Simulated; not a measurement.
**Is Al-Rh stack of (100) layers a stable metal?**

The plan: relax Al-Rh stack of (100) layers, check its phonons, and, if the lattice is stable, compute its Eliashberg function and ρ(T).

Main program and level: unnamed code; DFT PBEsol, scalar-relativistic, plane waves, PAW; PAW set soft_1.

## 1. The starting structure

The cell holds 2 atoms: 1 Al and 1 Rh. Its edges and angles: a = 2.687 Å, b = 2.687 Å, c = 12.900 Å, α = 90.0°, β = 90.0°, γ = 90.0°. Vacuum lies along c.

Coordinates:

```cif
data_structure
_symmetry_space_group_name_H-M 'P 1'
_symmetry_Int_Tables_number 1
_cell_length_a 2.6870
_cell_length_b 2.6870
_cell_length_c 12.9000
_cell_angle_alpha 90.000
_cell_angle_beta 90.000
_cell_angle_gamma 90.000
_cell_volume 93.14
loop_
_atom_site_label
_atom_site_type_symbol
_atom_site_fract_x
_atom_site_fract_y
_atom_site_fract_z
_atom_site_occupancy
Al1 Al 0.00000 0.00000 0.42636 1
Rh2 Rh 0.50000 0.50000 0.57364 1
```

## 2. Rough relaxation

The start is far from rest, so a relaxation with loose thresholds does the first part.

File input.yaml:

```yaml
crystal:
  lattice:
    - [2.68701, 0.0, 0.0]
    - [0.0, 2.68701, 0.0]
    - [0.0, 0.0, 12.9]
  atoms:
    - { symbol: Al, position: [0.0, 0.0, 0.42635659] }
    - { symbol: Rh, position: [0.5, 0.5, 0.57364341] }
  periodic: [true, true, false]
kpoints:
  mp_grid: { grid: [8, 8, 1] }
hamiltonian:
  xc: pbesol
  pseudopotentials: { kind: paw, paw: { folder: soft_1 }, xc_functional: pbe }
scf:
  occupations: { method: gaussian, width: 0.1 }
output:
  forces: true
  stress: true
  eigenvalues: true
relax:
  adjacent_minimum: "off"
  f_tol: 0.05
  max_steps: 80
  cell: { stress_2d_tol: 0.02 }
```

Run with:

```bash
dft run input.yaml --threads 4 --pin off --max-ram 12288MiB --backend cpu --events-out ev --progress --plain --runs-dir out
```

Numbers of over 12 decimals in the logs are rounded to 6 here.

What it wrote:

```text
Warning: crystal.periodic: the lattice vector that does not repeat stood 0.000° off the slab's normal, 12.900 Å along it as the deck builds it. The run solves the slab on a vector along the normal, 27.600 Å long, with every atom where it was (on the deck's vector they left 11.00 Å outside them, and the widest stretch free of ions among them is 1.90 Å). A fractional position that the run reports is one of the run's ce [...]
The last accepted step is kept in <dir> (removed where the run ends without a failure and the disk answers)
crystal.periodic: the lattice vector that does not repeat stood 0.000° off the slab's normal, 12.900 Å along it as the deck builds it. The run solves the slab on a vector along the normal, 27.600 Å long, with every atom where it was (on the deck's vector they left 11.00 Å outside them, and the widest stretch free of ions among them is 1.90 Å). A fractional position that the run reports is one of the run's cell, which [...]
Engine: dft, aarch64-unknown-linux-gnu
Pseudopotentials: kind: paw
Pseudopotential: Al, paw, valence charge 3, recommended cutoff 420 eV (normal), soft_1/Al.paw
Pseudopotential: Rh, paw, valence charge 17, recommended cutoff 420 eV (normal), soft_1/Rh.paw
Functional definition: PBEsol
  exchange = pbesol_x
  correlation = pbesol_c
Crystal: 2 atoms, lattice volume = 199.273 Å³
Basis set: ecut = 420 eV, 3937 PW (Γ), exchange–correlation on 36×36×384 points (8 copies of the dense FFT grid, shifted against one another)
Bands: 14, of which v1, the nominal top of the filled ones, is band 10 counted from 1 (9 counted from 0)
Symmetry: 8 space group operations
Space group: P4mm (ITA 99), of the structure as read, at distance tolerance 5.8e-5 Å
k-points: 15 of 64
Non-local potential: Al, projectors of the file, l = 0: 2, l = 1: 2, l = 2: 1
Non-local potential: Rh, projectors of the file, l = 0: 3, l = 1: 2, l = 2: 2, l = 3: 1
PAW form: soft (Blöchl's): semilocal exchange-correlation on the pseudo side does not see the compensation charge
PAW frozen core: Al, regenerated for the run's functional, and the local potential with it (the file was generated under x = pbe(κ = 0.804, μ = 0.219515), c = pbe(β = 0.066725))
PAW frozen core: Rh, regenerated for the run's functional, and the local potential with it (the file was generated under x = pbe(κ = 0.804, μ = 0.219515), c = pbe(β = 0.066725))
PAW one-centre angular grid: Al, 110 points (default); XC on 64 Gauss nodes
PAW one-centre angular grid: Rh, 590 points (default); XC on 64 Gauss nodes
Initial density: superposition of atomic densities (neutral atoms: chi_scale 0, normalization atom)
Initial wavefunctions: pseudopotential atomic-orbital guess
Functional: x = pbesol(κ = 0.804, μ = 0.123457), c = pbesol(β = 0.046)
SCF iter   1: F=—  HF=-6863.040228 eV  |F-HF|=—  |Δ(HF+E_count)|=         —  Δρ=2.68e-2  dr2=3.08e0  ethr=3.10e-3  ⟨swp⟩=13.9  Hψ=2230  notcnv=0
preconditioner: auto → LDOS  [metal: Δε(μ)=0.053 eV  Ē_g=6.501 eV  σ=0.100 eV  W_gap=0.29  n_scr=16 (ndim 8)  ℏωp=9.1 eV  f_vac=0.750  D(μ)=2.67/eV (n_scr^D=12)  β→1.0]
SCF iter   2: F=—  HF=-6863.233840 eV  |F-HF|=—  |Δ(HF+E_count)|=   1.94e-1  Δρ=3.77e-2  dr2=8.37e0  ethr=3.10e-3  ⟨swp⟩=4.5  Hψ=771  notcnv=0  defer=2  recentre
SCF iter   3: F=—  HF=-6862.251247 eV  |F-HF|=—  |Δ(HF+E_count)|=   9.83e-1  Δρ=4.25e-3  dr2=8.99e-2  ethr=3.10e-3  ⟨swp⟩=4.4  Hψ=752  notcnv=0  defer=2
SCF iter   4: F=—  HF=-6862.237665 eV  |F-HF|=—  |Δ(HF+E_count)|=   1.36e-2  Δρ=1.62e-3  dr2=3.14e-3  ethr=4.49e-4  ⟨swp⟩=3.1  Hψ=532  notcnv=0  defer=2
SCF iter   5: F=—  HF=-6862.237917 eV  |F-HF|=—  |Δ(HF+E_count)|=   2.52e-4  Δρ=6.43e-4  dr2=7.68e-4  ethr=1.57e-5  ⟨swp⟩=3.5  Hψ=485  notcnv=0  defer=2
SCF iter   6: F=—  HF=-6862.237957 eV  |F-HF|=—  |Δ(HF+E_count)|=   4.01e-5  Δρ=2.95e-4  dr2=3.80e-4  ethr=3.84e-6  ⟨swp⟩=2.4  Hψ=325  notcnv=0  defer=2
SCF iter   7: F=—  HF=-6862.237964 eV  |F-HF|=—  |Δ(HF+E_count)|=   7.12e-6  Δρ=1.26e-4  dr2=7.94e-5  ethr=1.90e-6  ⟨swp⟩=1.7  Hψ=248  notcnv=0  defer=2
SCF iter   8: F=—  HF=-6862.237922 eV  |F-HF|=—  |Δ(HF+E_count)|=   4.22e-5  Δρ=3.91e-5  dr2=4.99e-6  ethr=3.97e-7  ⟨swp⟩=3.1  Hψ=393  notcnv=0  defer=2
SCF iter   9: F=—  HF=-6862.237922 eV  |F-HF|=—  |Δ(HF+E_count)|=   2.38e-8  Δρ=7.77e-6  dr2=2.11e-7  ethr=2.50e-8  ⟨swp⟩=3.1  Hψ=393  notcnv=0  defer=2
SCF iter  10: F=-6862.237922 eV  HF=-6862.237922 eV  |F-HF|=9.40e-9  |Δ(HF+E_count)|=   7.86e-8  Δρ=2.63e-6  dr2=2.33e-8  ethr=5.00e-10  ⟨swp⟩=13.5  Hψ=1423  notcnv=0
SCF 1 converged in 10 iterations: F = -6862.237922 eV  dr2 = 2.33e-8
  greatest PAW one-centre occupation: 0.999 electrons in one spin orbital (limit 2), on the Rh atom at site 1 (counted from 0), in its partial waves of l = 0
relax step   1: F+E_penalty+E_count = -6862.23792209 eV  Δ(F+E_penalty+E_count) = +0.000e0 eV  max|allowed force component| = 1.404e0 eV/Å  Δτ_max = 0.0000 Å  P = -3.845 N/m  Ω = 199.273 Å³  fix = [c, alpha, beta]  reactions: c -0.000 N/m  (10 SCF iters, dr2 threshold 1.00e-7 eV, accepted)
Crystal: 2 atoms, lattice volume = 195.656 Å³
Basis set: ecut = 420 eV, 3833 PW (Γ), exchange–correlation on 36×36×384 points (8 copies of the dense FFT grid, shifted against one another)
Initial density: handed on by an earlier stage of this run
Initial wavefunctions: those handed on with the density
iter 1 solved again at ethr=1.94e-3 eV; its pass at ethr=3.10e-3 eV (dr2=3.89e-1 eV) is discarded
SCF iter   1: F=—  HF=-6862.563151 eV  |F-HF|=—  |Δ(HF+E_count)|=         —  Δρ=8.94e-3  dr2=3.94e-1  ethr=1.94e-3  ⟨swp⟩=1.3  Hψ=2081  notcnv=0
preconditioner: auto → LDOS  [insulator: Δε(μ)=0.166 eV  Ē_g=6.821 eV  σ=0.100 eV  W_gap=0.59  n_scr=16 (ndim 8)  ℏωp=9.2 eV  f_vac=0.773  D(μ)=1.18/eV (n_scr^D=8)  ε∞_Penn≈2.8  β→1.0]
SCF iter   2: F=—  HF=-6862.559751 eV  |F-HF|=—  |Δ(HF+E_count)|=   3.40e-3  Δρ=6.54e-3  dr2=3.00e-1  ethr=1.94e-3  ⟨swp⟩=3.9  Hψ=545  notcnv=0
SCF iter   3: F=—  HF=-6862.497088 eV  |F-HF|=—  |Δ(HF+E_count)|=   6.27e-2  Δρ=1.21e-3  dr2=3.77e-3  ethr=1.50e-3  ⟨swp⟩=2.9  Hψ=487  notcnv=0  defer=2
SCF iter   4: F=—  HF=-6862.498104 eV  |F-HF|=—  |Δ(HF+E_count)|=   1.02e-3  Δρ=3.79e-4  dr2=5.60e-4  ethr=1.89e-5  ⟨swp⟩=3.5  Hψ=465  notcnv=0  defer=2
SCF iter   5: F=—  HF=-6862.498199 eV  |F-HF|=—  |Δ(HF+E_count)|=   9.46e-5  Δρ=2.56e-4  dr2=2.42e-4  ethr=2.80e-6  ⟨swp⟩=3.2  Hψ=458  notcnv=0  defer=2
SCF iter   6: F=—  HF=-6862.498178 eV  |F-HF|=—  |Δ(HF+E_count)|=   2.08e-5  Δρ=6.41e-5  dr2=1.09e-5  ethr=1.21e-6  ⟨swp⟩=2.9  Hψ=354  notcnv=0  defer=2
[...]
relax step   6: F+E_penalty+E_count = -6862.80398442 eV  Δ(F+E_penalty+E_count) = -9.018e-3 eV  max|allowed force component| = 8.271e-2 eV/Å  Δτ_max = 0.0262 Å  P = -0.800 N/m  Ω = 252.146 Å³  energy of the carried Pulay correction = -2.021e-3 eV  fix = [c, alpha, beta]  reactions: c -0.000 N/m  (8 SCF iters, dr2 threshold 2.00e-7 eV, accepted)
relax step   7: F+E_penalty+E_count = -6862.80731952 eV  Δ(F+E_penalty+E_count) = -3.335e-3 eV  max|allowed force component| = 2.695e-2 eV/Å  Δτ_max = 0.0074 Å  P = -0.021 N/m  Ω = 248.298 Å³  energy of the carried Pulay correction = -1.890e-3 eV  fix = [c, alpha, beta]  reactions: c -0.000 N/m  (6 SCF iters, dr2 threshold 2.00e-7 eV, accepted)
relax step   8: F+E_penalty+E_count = -6862.80747394 eV  Δ(F+E_penalty+E_count) = -1.544e-4 eV  max|allowed force component| = 2.327e-2 eV/Å  Δτ_max = 0.0088 Å  P = -0.017 N/m  Ω = 246.889 Å³  energy of the carried Pulay correction = -1.841e-3 eV  fix = [c, alpha, beta]  reactions: c -0.000 N/m  (10 SCF iters, dr2 threshold 7.72e-10 eV, accepted)
relax step   9: F+E_penalty+E_count = -6862.81841261 eV  Δ(F+E_penalty+E_count) = -1.094e-2 eV  max|allowed force component| = 2.859e-2 eV/Å  Δτ_max = 0.0000 Å  P = +0.249 N/m  Ω = 246.889 Å³  fix = [c, alpha, beta]  reactions: c +0.000 N/m  stress off target by 2.49e-1 N/m on what of the cell is left free  SCF on the basis re-selected at this cell (its energy is not comparable with the rows above)  (10 SCF iters)
relax step  10: F+E_penalty+E_count = -6862.81958041 eV  Δ(F+E_penalty+E_count) = -1.168e-3 eV  max|allowed force component| = 1.911e-3 eV/Å  Δτ_max = 0.0115 Å  P = +0.089 N/m  Ω = 249.403 Å³  energy of the carried Pulay correction = -1.061e-4 eV  fix = [c, alpha, beta]  reactions: c +0.000 N/m  (7 SCF iters, dr2 threshold 1.10e-7 eV, accepted)
relax step  11: F+E_penalty+E_count = -6862.81965897 eV  Δ(F+E_penalty+E_count) = -7.856e-5 eV  max|allowed force component| = 3.311e-3 eV/Å  Δτ_max = 0.0038 Å  P = +0.005 N/m  Ω = 250.374 Å³  energy of the carried Pulay correction = -1.500e-4 eV  fix = [c, alpha, beta]  reactions: c +0.000 N/m  (8 SCF iters, dr2 threshold 1.41e-8 eV, accepted)
Basis set: ecut = 420 eV, 4829 PW (Γ), exchange–correlation on 48×48×384 points (8 copies of the dense FFT grid, shifted against one another)
iter 1 solved again at ethr=1.63e-6 eV; its pass at ethr=3.10e-3 eV (dr2=3.26e-4 eV) is discarded
SCF iter   1: F=—  HF=-6862.804194 eV  |F-HF|=—  |Δ(HF+E_count)|=         —  Δρ=4.64e-4  dr2=4.08e-5  ethr=1.63e-6  ⟨swp⟩=4.9  Hψ=2624  notcnv=0
preconditioner: auto → LDOS  [insulator: Δε(μ)=0.156 eV  Ē_g=6.187 eV  σ=0.100 eV  W_gap=0.52  n_scr=14 (ndim 8)  ℏωp=8.1 eV  f_vac=0.795  D(μ)=1.34/eV (n_scr^D=8)  ε∞_Penn≈2.7  β→1.0]
SCF iter   2: F=—  HF=-6862.819730 eV  |F-HF|=—  |Δ(HF+E_count)|=   1.55e-2  Δρ=4.04e-5  dr2=1.47e-5  ethr=2.04e-7  ⟨swp⟩=4.0  Hψ=488  notcnv=0
SCF iter   3: F=—  HF=-6862.819502 eV  |F-HF|=—  |Δ(HF+E_count)|=   2.28e-4  Δρ=2.54e-5  dr2=3.38e-6  ethr=7.36e-8  ⟨swp⟩=2.4  Hψ=310  notcnv=0
SCF iter   4: F=—  HF=-6862.819699 eV  |F-HF|=—  |Δ(HF+E_count)|=   1.97e-4  Δρ=1.37e-5  dr2=1.39e-6  ethr=1.69e-8  ⟨swp⟩=2.8  Hψ=359  notcnv=0
SCF iter   5: F=—  HF=-6862.819792 eV  |F-HF|=—  |Δ(HF+E_count)|=   9.26e-5  Δρ=6.07e-6  dr2=2.02e-7  ethr=6.96e-9  ⟨swp⟩=2.5  Hψ=323  notcnv=0
SCF iter   6: F=—  HF=-6862.819791 eV  |F-HF|=—  |Δ(HF+E_count)|=   4.46e-7  Δρ=1.36e-6  dr2=1.16e-8  ethr=1.01e-9  ⟨swp⟩=3.0  Hψ=369  notcnv=0
SCF iter   7: F=—  HF=-6862.819794 eV  |F-HF|=—  |Δ(HF+E_count)|=   2.41e-6  Δρ=6.23e-7  dr2=4.94e-9  ethr=5.78e-11  ⟨swp⟩=3.3  Hψ=412  notcnv=0
SCF iter   8: F=—  HF=-6862.819794 eV  |F-HF|=—  |Δ(HF+E_count)|=   5.03e-8  Δρ=2.12e-7  dr2=2.69e-10  ethr=2.47e-11  ⟨swp⟩=2.9  Hψ=346  notcnv=0
SCF iter   9: F=—  HF=-6862.819794 eV  |F-HF|=—  |Δ(HF+E_count)|=   5.46e-8  Δρ=7.18e-8  dr2=2.40e-11  ethr=1.35e-12  ⟨swp⟩=3.5  Hψ=434  notcnv=0
SCF iter  10: F=—  HF=-6862.819794 eV  |F-HF|=—  |Δ(HF+E_count)|=   3.43e-9  Δρ=1.66e-8  dr2=3.48e-12  ethr=1.00e-12  ⟨swp⟩=1.3  Hψ=215  notcnv=0
SCF iter  11: F=-6862.819794 eV  HF=-6862.819794 eV  |F-HF|=7.09e-11  |Δ(HF+E_count)|=  1.56e-10  Δρ=1.55e-8  dr2=6.78e-13  ethr=1.00e-12  ⟨swp⟩=12.2  Hψ=1383  notcnv=0
SCF 12 converged in 11 iterations: F = -6862.819794 eV  dr2 = 6.78e-13
relax step  12: F+E_penalty+E_count = -6862.81979394 eV  Δ(F+E_penalty+E_count) = -1.350e-4 eV  max|allowed force component| = 3.435e-3 eV/Å  Δτ_max = 0.0000 Å  P = +0.003 N/m  Ω = 250.374 Å³  fix = [c, alpha, beta]  reactions: c +0.000 N/m  stress off target by 3.46e-3 N/m on what of the cell is left free  SCF on the basis re-selected at this cell (its energy is not comparable with the rows above)  (11 SCF iters)
basis re-selected at this cell: Δ(F+E_penalty+E_count) = -1.350e-4 eV, ΔP = -0.002 N/m vs the last step (what re-selecting the basis moved, of the pressure what is left beyond the Pulay correction that the steps carried, after the strain that the cell walked since its last selection, with what the two solves' SCF thresholds leave and, on support functions, any second-order correction that the steps lacked; it is no measure of the basis error at this ecutwfc). The dense FFT grid was sized anew with the basis: this SCF ran on 24×24×192 points, the steps before it on 20×20×192, so part of this shift can come from that change (see relax.cell in the input reference). [rest of the remark cut]
SCF converged after 11 iterations
Free energy (F): -6862.819794 eV
Harris-Foulkes:  -6862.819794 eV  (|F-HF|=7.09e-11)
Internal energy: -6862.813044 eV  (E = F + TS)
E sigma→0 (E₀):  -6862.816419 eV
Entropy (-TS):   -0.006750 eV (-3.375 meV/atom)
Fermi energy:    -4.055519 eV
--- Per-component energies (eV) ---
  E_band       = -547.151864
  E_kinetic    = 562.382387
  E_local      = -26926.098659  (includes V_loc(G=0)·N_el)
  E_nonlocal   = 314.351571
  E_hartree    = 13039.232554
  E_xc         = -236.812772
  E_vxc        = -280.277711  (∫ρ·V_xc dr)
  E_paw        = -3998.982440  (= ΣΔE_a)
  E_vpaw       = -295.974688  (= ΣTr[D̂ρ^β])
  E_aug_tail   = 0.000066  (compensation charges beyond the density's cutoff)
  E_ewald      = 10382.818909
  E_core_change = 0.295340  (= ΣΔE_core)
  E_smearing   = -0.006750  (= −TS)
  E_closure    = 0.000000  (closes the sum)
  Σ components = -6862.819794   (vs F -6862.819794, Δ=0.00e0)
--- Forces (eV/Å), atoms counted from 1 ---
  atom   1  Al     0.00000000     0.00000000     0.00343472
  atom   2  Rh    -0.00000000     0.00000000    -0.00343511
  max |Σ_I F_I| component: 3.92e-7 eV/Å
--- 2D stress c σ (N/m, compression-positive) ---
        0.003463      -0.000000      -0.000000
       -0.000000       0.003463       0.000000
       -0.000000       0.000000       0.000000
  P = ½ c Tr σ = 0.0035 N/m
--- Band table (eV; the first three rows and the last of 15) ---
  k-point 0: bands = [... 6 lower, -7.9718, -5.4814, -5.4814, -5.1305, -4.5712, -2.0967 (-2.0968°), -0.6839, 0.2133]
  k-point 1: bands = [... 6 lower, -7.7327, -5.7876, -5.5083, -5.3061, -4.3252, -1.7921 (-1.7922°), -0.4398, 0.4385]
  k-point 2: bands = [... 6 lower, -7.0398, -6.1566, -5.8965, -5.3459, -3.8504, -1.3870 (-1.3870°), -0.1863, 0.4810]
  k-point 14: bands = [... 6 lower, -7.6149, -5.3262, -3.9068, -2.6324, -2.6324, -1.7022, -0.0854, 2.2791]
  ° read free of the cell's end (the report's vacuum.weakly_bound_levels)
--- Relaxed structure (10 steps of the walk, 10 accepted, 2 SCFs on fresh bases) ---
  F+E_penalty+E_count = -6862.81979394 eV   max|allowed force component| = 3.435e-3 eV/Å   (the final SCF, on the basis selected at the relaxed cell)
  cell:  # Å, volume = 250.3739 Å³
    - [3.011896, 0, 0]
    - [0, 3.011896, 0]
    - [0, 0, 27.599999956]
  atoms:
    - { symbol: Al, position: [3.165373452544764e-17, 0, 0.215137] }
    - { symbol: Rh, position: [0.500000, 0.500000, 0.252255] }
```

Run time: 24 s. Hardware: 4 threads of Arm Neoverse V1, shared host; peak memory 0.5 GiB; 91 s of CPU time.

The steps of the relaxation:

```csv
step,energy less that of the first step (eV),largest force component (eV/Å),volume (Å³)
1,0.0000,1.4044,199.27
2,-0.2602,0.3851,195.66
3,-0.3348,0.2400,202.87
4,-0.4322,0.0892,218.78
5,-0.5570,0.2379,239.62
6,-0.5661,0.0827,252.15
7,-0.5694,0.0269,248.30
8,-0.5696,0.0233,246.89
9*,-0.5805,0.0286,246.89
10,-0.5817,0.0019,249.40
11,-0.5817,0.0033,250.37
12*,-0.5819,0.0034,250.37
```

Relaxation steps marked * repeat the geometry before them on a plane-wave basis chosen anew for their cell, so energy and pressure can jump there.

The run keeps the 8 symmetry operations that it works with, so distortions that break them were not tested.

```csv
cell as run,before,after,change
a (Å),2.687,3.012,+12.1 %
b (Å),2.687,3.012,+12.1 %
```

The atoms that moved most (Å, along periodic axes as changes of fractional coordinates times the final cell, across vacuum about the mean position):

```csv
atom,dx,dy,dz,length
Al1,0.000,0.000,0.438,0.438
Rh2,0.000,0.000,-0.438,0.438
```

The relaxed structure:

```cif
data_structure
_symmetry_space_group_name_H-M 'P 1'
_symmetry_Int_Tables_number 1
_cell_length_a 3.0119
_cell_length_b 3.0119
_cell_length_c 27.6000
_cell_angle_alpha 90.000
_cell_angle_beta 90.000
_cell_angle_gamma 90.000
_cell_volume 250.37
loop_
_atom_site_label
_atom_site_type_symbol
_atom_site_fract_x
_atom_site_fract_y
_atom_site_fract_z
_atom_site_occupancy
Al1 Al 0.00000 0.00000 0.21514 1
Rh2 Rh 0.50000 0.50000 0.25225 1
```

This step gave:

```yaml
metallic_on_mesh: yes
gap_on_the_k_mesh: 0 eV
```

The relaxation ends with a largest force component of 0.0034 eV/Å.

## 3. Relaxation

The structure is brought to rest under this functional.

input.yaml, the sections that differ from step 2:

```yaml
crystal:
  lattice:
    - [3.0118959726, 0.0, 0.0]
    - [0.0, 3.0118959726, 0.0]
    - [0.0, 0.0, 27.599999956]
  atoms:
    - { symbol: Al, position: [0.0, 0.0, 0.2151365936] }
    - { symbol: Rh, position: [0.5, 0.5, 0.2522547115] }
  periodic: [true, true, false]
kpoints:
  mp_grid: { grid: [10, 10, 1] }
relax:
  adjacent_minimum: "off"
  f_tol: 0.005
  max_steps: 80
  cell: { stress_2d_tol: 0.02 }
# hamiltonian, scf, output: as in step 2
```

What it wrote:

```text
[the first part of the log is left out]
  E_vxc        = -280.245288  (∫ρ·V_xc dr)
  E_paw        = -3999.002346  (= ΣΔE_a)
  E_vpaw       = -295.993033  (= ΣTr[D̂ρ^β])
  E_aug_tail   = 0.000079  (compensation charges beyond the density's cutoff)
  E_ewald      = 10216.061180
  E_core_change = 0.295340  (= ΣΔE_core)
  E_smearing   = -0.002463  (= −TS)
  E_closure    = 0.000000  (closes the sum)
  Σ components = -6862.816925   (vs F -6862.816925, Δ=0.00e0)
--- Forces (eV/Å), atoms counted from 1 ---
[...]
0.000000      -0.010743      -0.000000
        0.000000      -0.000000      -0.000000
  P = ½ c Tr σ = -0.0107 N/m
--- Band table (eV; the first three rows and the last of 21) ---
[...]
° read free of the cell's end (the report's vacuum.weakly_bound_levels)
--- Relaxed structure (5 steps of the walk, 4 accepted, 1 SCFs on fresh bases) ---
[...]
cell:  # Å, volume = 254.2523 Å³
    - [3.035134, 0, 0]
    - [0, 3.035134, 0]
    - [0, 0, 27.599999956]
  atoms:
    - { symbol: Al, position: [1.3162177904389908e-18, 0, 0.215876] }
    - { symbol: Rh, position: [0.5, 0.5, 0.251515] }
```

Elapsed: 18 s, on 4 threads; peak memory 0.53 GiB.

Step by step:

```csv
step,energy less that of the first step (eV),largest force component (eV/Å),volume (Å³)
1,0.0000,0.1083,250.37
2,-0.0023,0.0548,252.15
3,-0.0031,0.0136,254.41
4,-0.0030,0.0304,254.76
5,-0.0031,0.0009,254.25
6,-0.0033,0.0008,254.25
```

The log counts 1 steps on a newly chosen plane-wave basis, not all of them marked here; energy and pressure can jump at such steps. Relaxation step 4 was tried and not accepted.

```csv
cell as run,before,after,change
a (Å),3.012,3.035,+0.8 %
b (Å),3.012,3.035,+0.8 %
```

The atoms that moved most (Å, along periodic axes as changes of fractional coordinates times the final cell, across vacuum about the mean position):

```csv
atom,dx,dy,dz,length
Al1,0.000,0.000,0.020,0.020
Rh2,0.000,0.000,-0.020,0.020
```

Final coordinates:

```
Al Rh
1.0
     3.03513    0.00000    0.00000
     0.00000    3.03513    0.00000
     0.00000    0.00000   27.60000
Al Rh
1 1
Direct
  0.00000 0.00000 0.21588
  0.50000 0.50000 0.25152
```

The relaxation ends with a largest force component of 7.7e-4 eV/Å.

(Continued in part 2 of 3.)

[Logs are printed without paths, hosts, clocks, repeated set-up lines and the standing remarks that a program may print on its own settings, such as how far it seeks lower states.]

[Hosts, paths, dates, database ids (printed as entryN), source tags and the programs' standing remarks are cut or masked in the printed files.]
